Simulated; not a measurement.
Records of electronic-structure calculations.

```cif
data_tew10
_symmetry_space_group_name_H-M 'P 1'
_symmetry_Int_Tables_number 1
_cell_length_a 6.3200
_cell_length_b 3.1600
_cell_length_c 25.4098
_cell_angle_alpha 90.000
_cell_angle_beta 90.000
_cell_angle_gamma 90.000
_cell_volume 507.46
loop_
_atom_site_label
_atom_site_type_symbol
_atom_site_fract_x
_atom_site_fract_y
_atom_site_fract_z
_atom_site_occupancy
W1 W 0.00000 0.00000 0.33452 1
W2 W 0.50000 0.00000 0.33452 1
W3 W 0.25000 0.50000 0.39670 1
W4 W 0.75000 0.50000 0.39670 1
W5 W 0.99763 0.00000 0.45838 1
W6 W 0.50237 0.00000 0.45838 1
W7 W 0.25000 0.50000 0.51941 1
W8 W 0.75000 0.50000 0.52290 1
W9 W 0.01276 0.00000 0.58017 1
W10 W 0.48724 0.00000 0.58017 1
Te11 Te 0.25000 0.50000 0.65475 1
_calc_subject 'Simulated STM of W(100)-(2x1)-Te, hollow site'
_calc_method 'plane-wave DFT, PBE-D3(BJ), built-in PAW; Tersoff-Hamann images (and 1 further level or step)'
_calc_program 'unnamed code'
_calc_settings_of_one_run 'cutoff 420 eV, 10×20×1 k-mesh, Fermi-Dirac occupations, smearing width 0.05 eV, surface W(100)-(2x1)-Te, hollow site, biases (-0.2, -0.7, -1.5, 0.2, 0.7, 1.5) V, heights (2.5, 4) Å'
_calc_cost '4 runs, 3.2 min in all on 4 threads of Intel Xeon 6975P-C (Granite Rapids), shared host (the runs of this entry)'
_calc_notes 'The program’s warnings: xc potential rough in thin density. The in-plane cell was held at the value typed in, not relaxed. Spin-orbit coupling is left out, which matters for the bands of elements this heavy.'
_calc_work_function '4.20 eV'
_calc_filled_states_sample_bias_minus_0p2_v_setpoint_the_mean_density_at_2p5_a 'corrugation 1.3 Å, highest over Te'
_calc_filled_states_sample_bias_minus_0p2_v_setpoint_the_mean_density_at_4_a 'corrugation 1.1 Å, highest over Te'
_calc_filled_states_sample_bias_minus_0p7_v_setpoint_the_mean_density_at_4_a 'corrugation 1.2 Å, highest over Te'
_calc_filled_states_sample_bias_minus_1p5_v_setpoint_the_mean_density_at_4_a 'corrugation 1.3 Å, highest over Te'
_calc_empty_states_sample_bias_plus_0p2_v_setpoint_the_mean_density_at_2p5_a 'corrugation 1.2 Å, highest 1.6 Å off the nearest upper atom (Te)'
_calc_empty_states_sample_bias_plus_0p2_v_setpoint_the_mean_density_at_4_a 'corrugation 0.83 Å, highest 1.6 Å off the nearest upper atom (Te)'
_calc_empty_states_sample_bias_plus_0p7_v_setpoint_the_mean_density_at_2p5_a 'corrugation 1.2 Å, highest over Te'
_calc_empty_states_sample_bias_plus_0p7_v_setpoint_the_mean_density_at_4_a 'corrugation 0.84 Å, highest 1.6 Å off the nearest upper atom (Te)'
_calc_empty_states_sample_bias_plus_1p5_v_setpoint_the_mean_density_at_4_a 'corrugation 1.1 Å, highest 1.1 Å off the nearest upper atom (Te)'
```

[Logs are printed without paths, hosts, clocks, repeated set-up lines and the standing remarks that a program may print on its own settings, such as how far it seeks lower states.]

[Hosts, paths, dates, database ids (printed as entryN), source tags and the programs' standing remarks are cut or masked in the printed files.]
